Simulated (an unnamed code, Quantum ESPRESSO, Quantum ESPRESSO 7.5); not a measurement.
# Band edges of 1T-CdCl2, 1 layer under strain

Wanted: deformation of the bands of 1T-CdCl2, 1 layer, driven from Python.

Main program and level: Quantum ESPRESSO 7.5; plane-wave DFT, PBE, GBRV ultrasoft pseudopotentials (geometry by the unnamed code with PAW datasets; geometry under PBE).

Most raw output is cut from this account.

### Step 1. The structure

The cell holds 3 atoms: 2 Cl and 1 Cd. Cell: a = 3.910 Å, b = 3.910 Å, c = 16.789 Å, α = 90.0°, β = 90.0°, γ = 120.0°. It derives from CdCl2. Vacuum lies along c.

### Step 2. Relaxation with the unnamed code

The geometry comes first, from a plane-wave PAW code, so that the later runs on this slab share one structure.

input.yaml

```yaml
crystal:
  lattice:
    - [3.91, 0.0, 0.0]
    - [-1.955, 3.3861593288, 0.0]
    - [0.0, 0.0, 16.788854382]
  atoms:
    - { symbol: Cl, position: [0.6666666667, 0.3333333333, 0.446724942] }
    - { symbol: Cd, position: [0.0, 0.0, 0.5] }
    - { symbol: Cl, position: [0.3333333333, 0.6666666667, 0.553275058] }
kpoints:
  mp_grid: { grid: [12, 12, 1] }
hamiltonian:
  xc: pbe
scf:
  occupations: { method: fermi_dirac, width: 0.05 }
  convergence: { dr2_threshold: 1.0e-08 }
efield:
  axis: 3
  dipole_correction: true
  ramp_position: 0.97
  ramp_width: 0.04
relax:
  f_tol: 0.01
  cell: { fix: [c, alpha, beta] }
output:
  write_potential: true
  write_density: true
  volumetric_format: npy
```

On the command line:

```bash
dft run input.yaml --threads 2 --pin off --max-ram 4096MiB --backend cpu --events-out ev --progress --plain --runs-dir out
```

Wall time 11 s (2 threads of AMD EPYC 9R45, shared host); peak memory 0.5 GiB; 20 s of CPU time.

Step by step:

```tsv
step	energy less that of the first step (eV)	largest force component (eV/Å)	pressure (GPa)	volume (Å³)
1	0.0000	3.9774	7.36	222.28
2	-1.3715	2.0032	3.19	228.54
3	-1.8851	0.7072	0.96	227.96
4	-1.9642	0.2486	-0.47	223.79
5	-1.9762	0.0221	-0.10	223.62
6	-1.9767	0.0022	-0.03	222.71
7*	-1.9767	0.0022	-0.03	222.71
```

Relaxation steps marked * repeat the geometry before them on a plane-wave basis chosen anew for their cell, so energy and pressure can jump there.

Forces are held to the 6 operations that the run works with; a distortion that breaks them can't arise in this run.

```tsv
cell as run	before	after	change
a (Å)	3.910	3.914	+0.1 %
b (Å)	3.910	3.914	+0.1 %
```

The atoms that moved most (Å, along periodic axes as changes of fractional coordinates times the final cell, across vacuum about the mean position):

```tsv
atom	dx	dy	dz	length
Cl3	0.000	0.000	0.537	0.537
Cl1	0.000	0.000	-0.537	0.537
```

Final coordinates:

```xyz
3
Lattice="3.9138 0.0000 0.0000 -1.9569 3.3894 0.0000 0.0000 0.0000 16.7889" Properties=species:S:1:pos:R:3
Cl    1.9569    1.1298    6.9631
Cd    0.0000    0.0000    8.3944
Cl    0.0000    2.2596    9.8258
```

Read from the output:

| Item | Value |
| --- | --- |
| free energy | -10416.7630 eV |
| Fermi energy | -2.066 eV |
| gap by band count | 3.896 eV |
| symmetry operations | 6 |
| dipole along the normal | -3.10e-8 e·Å |
| vacuum level at the upper face over a Fermi level inside the gap | 6.015 eV |
| vacuum level at the lower face over a Fermi level inside the gap | 6.015 eV |

### Step 3. Running the series

Under ESM bc1 levels count from the vacuum, or from the mean of the two vacuum levels where the sheet has a dipole, so band edges at unlike strains can be compared.

Level of this step: plane-wave DFT, PBE, GBRV ultrasoft pseudopotentials (Quantum ESPRESSO 7.5).

run.py

```python
import json
import numpy as np
from ase import Atoms
from ase.calculators.espresso import Espresso, EspressoProfile

profile = EspressoProfile(command='mpirun -n 2 pw.x -nk 2', pseudo_dir='../pseudo')
pseudopotentials = {'Cd': 'cd_pbe_v1.uspp.F.UPF', 'Cl': 'cl_pbe_v1.4.uspp.F.UPF'}
system = {'ecutwfc': 40, 'ecutrho': 200, 'occupations': 'smearing', 'smearing': 'fd', 'degauss': 0.002}


def calculator(name, kpts, **extra):
    data = dict(control=dict(tprnfor=True, verbosity='high', disk_io='none'),
                system=system | extra,
                electrons=dict(conv_thr=1e-09, mixing_beta=0.4, mixing_mode='plain',
                               electron_maxstep=100))
    return Espresso(profile=profile, directory=name, pseudopotentials=pseudopotentials, kpts=kpts, input_data=data)


def centre(atoms):
    z = atoms.positions[:, 2]
    atoms.positions[:, 2] -= (z.max() + z.min()) / 2  # ESM wants the slab about z = 0
    return atoms

sheet = Atoms(
    ['Cl', 'Cd', 'Cl'],
    scaled_positions=[
        [0.6666666667, 0.3333333333, 0.4147434762],
        [0.0000000000, 0.0000000000, 0.4999999984],
        [0.3333333333, 0.6666666667, 0.5852565255]],
    cell=[
        [3.913784008048, 0.000000000000, 0.000000000000],
        [-1.956892004024, 3.389436375895, 0.000000000000],
        [0.000000000000, 0.000000000000, 16.788854382000]],
    pbc=True)

rows = []
for strain in [-0.03, -0.015, 0.0, 0.015, 0.03]:
    atoms = sheet.copy()
    atoms.set_cell(sheet.cell.array * [[1 + strain], [1 + strain], [1]], scale_atoms=True)
    atoms = centre(atoms)
    atoms.calc = calculator(f's{strain:+.3f}', (12, 12, 1), assume_isolated='esm', esm_bc='bc1', nbnd=17)
    energy = atoms.get_potential_energy()
    levels = np.array([atoms.calc.get_eigenvalues(kpt=i) for i in range(len(atoms.calc.get_ibz_k_points()))])
    top, bottom = levels[:, 12].max(), levels[:, 13].min()
    direct = (levels[:, 13] - levels[:, 12]).min()
    rows.append([strain, energy, top, bottom, direct])
    print(f'strain {strain:+.3f}: E = {energy:.5f} eV, valence top {top:.3f}, conduction bottom {bottom:.3f}, '
          f'gap {bottom - top:.3f}, least direct gap {direct:.3f} eV')

x, energy, top, bottom, direct = np.array(rows).T
area = np.linalg.norm(np.cross(*sheet.cell[:2]))
stiffness = np.polyfit(x, energy, 2)[0] / area * 16.0218  # C11 + C12, heights clamped
print(f'valence and conduction edges move by {np.polyfit(x, top, 1)[0]:.2f} and {np.polyfit(x, bottom, 1)[0]:.2f} eV per unit biaxial strain')
print(f'C11 + C12 with clamped heights: {stiffness:.1f} N/m')
json.dump(dict(rows=rows, stiffness=stiffness), open('result.json', 'w'))
```

On the command line:

```bash
OMP_NUM_THREADS=1 python run.py
```

This step gave:

```
biaxial stiffness : 65.74 N/m
```

The band edge from the vacuum level by biaxial strain:

```tsv
biaxial strain (%)	valence top (eV)	conduction bottom (eV)
-3.00	-7.89	-3.78
-1.50	-7.97	-3.98
0.00	-8.04	-4.17
1.50	-8.10	-4.35
3.00	-8.15	-4.52
```

Table of gap by biaxial strain:

```tsv
biaxial strain (%)	on the mesh (eV)	least direct (eV)
-3.00	4.11	4.11
-1.50	3.99	3.99
0.00	3.87	3.87
1.50	3.76	3.76
3.00	3.62	3.64
```

The energy over the lowest by biaxial strain:

```tsv
biaxial strain (%)	energy over the lowest (meV)
-3.00	56.0
-1.50	14.2
0.00	0
1.50	10.2
3.00	42.0
```

### Step 4. The script: PBE, SG15 norm-conserving

Level of this step: plane-wave DFT, PBE, SG15 norm-conserving pseudopotentials (Quantum ESPRESSO 7.5).

run.py, as its differences from the input of step 3:

```diff
@@ -6,4 +6,4 @@
 profile = EspressoProfile(command='mpirun -n 2 pw.x -nk 2', pseudo_dir='../pseudo')
-pseudopotentials = {'Cd': 'cd_pbe_v1.uspp.F.UPF', 'Cl': 'cl_pbe_v1.4.uspp.F.UPF'}
-system = {'ecutwfc': 40, 'ecutrho': 200, 'occupations': 'smearing', 'smearing': 'fd', 'degauss': 0.002}
+pseudopotentials = {'Cd': 'Cd_ONCV_PBE-1.2.upf', 'Cl': 'Cl_ONCV_PBE-1.2.upf'}
+system = {'ecutwfc': 60, 'ecutrho': 240, 'occupations': 'smearing', 'smearing': 'fd', 'degauss': 0.002}
 
@@ -40,7 +40,7 @@
     atoms = centre(atoms)
-    atoms.calc = calculator(f's{strain:+.3f}', (12, 12, 1), assume_isolated='esm', esm_bc='bc1', nbnd=17)
+    atoms.calc = calculator(f's{strain:+.3f}', (12, 12, 1), assume_isolated='esm', esm_bc='bc1', nbnd=21)
     energy = atoms.get_potential_energy()
     levels = np.array([atoms.calc.get_eigenvalues(kpt=i) for i in range(len(atoms.calc.get_ibz_k_points()))])
-    top, bottom = levels[:, 12].max(), levels[:, 13].min()
-    direct = (levels[:, 13] - levels[:, 12]).min()
+    top, bottom = levels[:, 16].max(), levels[:, 17].min()
+    direct = (levels[:, 17] - levels[:, 16]).min()
     rows.append([strain, energy, top, bottom, direct])
```

On the command line:

```bash
OMP_NUM_THREADS=1 python run.py
```

Numbers from this step:

```
biaxial stiffness : 65.34 N/m
```

Band edge from the vacuum level against biaxial strain:

```tsv
biaxial strain (%)	valence top (eV)	conduction bottom (eV)
-3.00	-7.92	-3.78
-1.50	-8	-3.98
0.00	-8.07	-4.17
1.50	-8.13	-4.35
3.00	-8.17	-4.53
```

Table of gap by biaxial strain:

```tsv
biaxial strain (%)	on the mesh (eV)	least direct (eV)
-3.00	4.14	4.14
-1.50	4.02	4.02
0.00	3.90	3.90
1.50	3.78	3.78
3.00	3.64	3.66
```

Energy over the lowest against biaxial strain:

```tsv
biaxial strain (%)	energy over the lowest (meV)
-3.00	51.4
-1.50	12.0
0.00	0
1.50	12.3
3.00	45.9
```

### Step 5. Running the series, with ecutwcf = 40

Another try, with an input changed as a hurried user might.

Level of this step: plane-wave DFT, PBE, GBRV ultrasoft pseudopotentials (Quantum ESPRESSO 7.5).

run.py, as its differences from the input of step 3:

```diff
@@ -7,3 +7,3 @@
 pseudopotentials = {'Cd': 'cd_pbe_v1.uspp.F.UPF', 'Cl': 'cl_pbe_v1.4.uspp.F.UPF'}
-system = {'ecutwfc': 40, 'ecutrho': 200, 'occupations': 'smearing', 'smearing': 'fd', 'degauss': 0.002}
+system = {'ecutwfc': 40, 'ecutrho': 200, 'occupations': 'smearing', 'smearing': 'fd', 'degauss': 0.002, 'ecutwcf': 40}
 
@@ -14,3 +14,3 @@
                 electrons=dict(conv_thr=1e-09, mixing_beta=0.4, mixing_mode='plain',
-                               electron_maxstep=100))
+                               electron_maxstep=60))
     return Espresso(profile=profile, directory=name, pseudopotentials=pseudopotentials, kpts=kpts, input_data=data)
@@ -36,3 +36,3 @@
 rows = []
-for strain in [-0.03, -0.015, 0.0, 0.015, 0.03]:
+for strain in [-0.03, -0.015, 0.0]:
     atoms = sheet.copy()
```

On the command line:

```bash
OMP_NUM_THREADS=1 python run.py
```

The program refused the input before any cycle.

A key was misspelt on purpose.

The namelist reader stops at a key that the namelist doesn't hold; the line has to be put right or, where the proper key already stands in the input, deleted.

### Step 6. Worked from the printed numbers

Under equal strain ε in the plane, E = A (C11 + C12) ε². From the points at ±1.5 %: d²E/dε² = (14.18 + 10.22 − 2 × 0.00) meV / 0.015² = 108 eV, and 108/(2 × 13.266 Å²) × 16.02 = 65 N/m.

### Step 7. What came out

- C11 + C12, heights clamped, PBE, GBRV ultrasoft: 66 N/m
- gap on the mesh at zero strain, PBE, GBRV ultrasoft: 3.87 eV
- valence top below the vacuum at zero strain, PBE, GBRV ultrasoft: 8.04 eV
- shift of the valence top per unit biaxial strain, PBE, GBRV ultrasoft: -4.3 eV
- shift of the conduction bottom per unit biaxial strain, PBE, GBRV ultrasoft: -12.3 eV
- C11 + C12, heights clamped, PBE, SG15 norm-conserving: 65 N/m
- gap on the mesh at zero strain, PBE, SG15 norm-conserving: 3.90 eV
- valence top below the vacuum at zero strain, PBE, SG15 norm-conserving: 8.07 eV
- shift of the valence top per unit biaxial strain, PBE, SG15 norm-conserving: -4.1 eV
- shift of the conduction bottom per unit biaxial strain, PBE, SG15 norm-conserving: -12.5 eV

**Reading.** The sheet's biaxial stiffness comes to 66 N/m and its gap at zero strain to 3.87 eV (PBE, GBRV ultrasoft). From −3 % to +3 % the gap on the mesh goes from 4.11 to 3.62 eV; it is direct at some strains and indirect at others. Heights are clamped under strain, which makes a sheet with several atomic planes too stiff. Semilocal gaps are too small. Spin-orbit coupling is left out; depending on the atoms that carry the levels of interest, it can split and shift them by tens to hundreds of meV.

[Logs are printed without paths, hosts, clocks, repeated set-up lines and the standing remarks that a program may print on its own settings, such as how far it seeks lower states.]

[Hosts, paths, dates, database ids (printed as entryN), source tags and the programs' standing remarks are cut or masked in the printed files.]

[Maps of the electrostatic potential energy from the unnamed code leave out the sawtooth potential of an applied field or a dipole correction, so their vacuum need not be flat; planar profiles and work functions include it.]
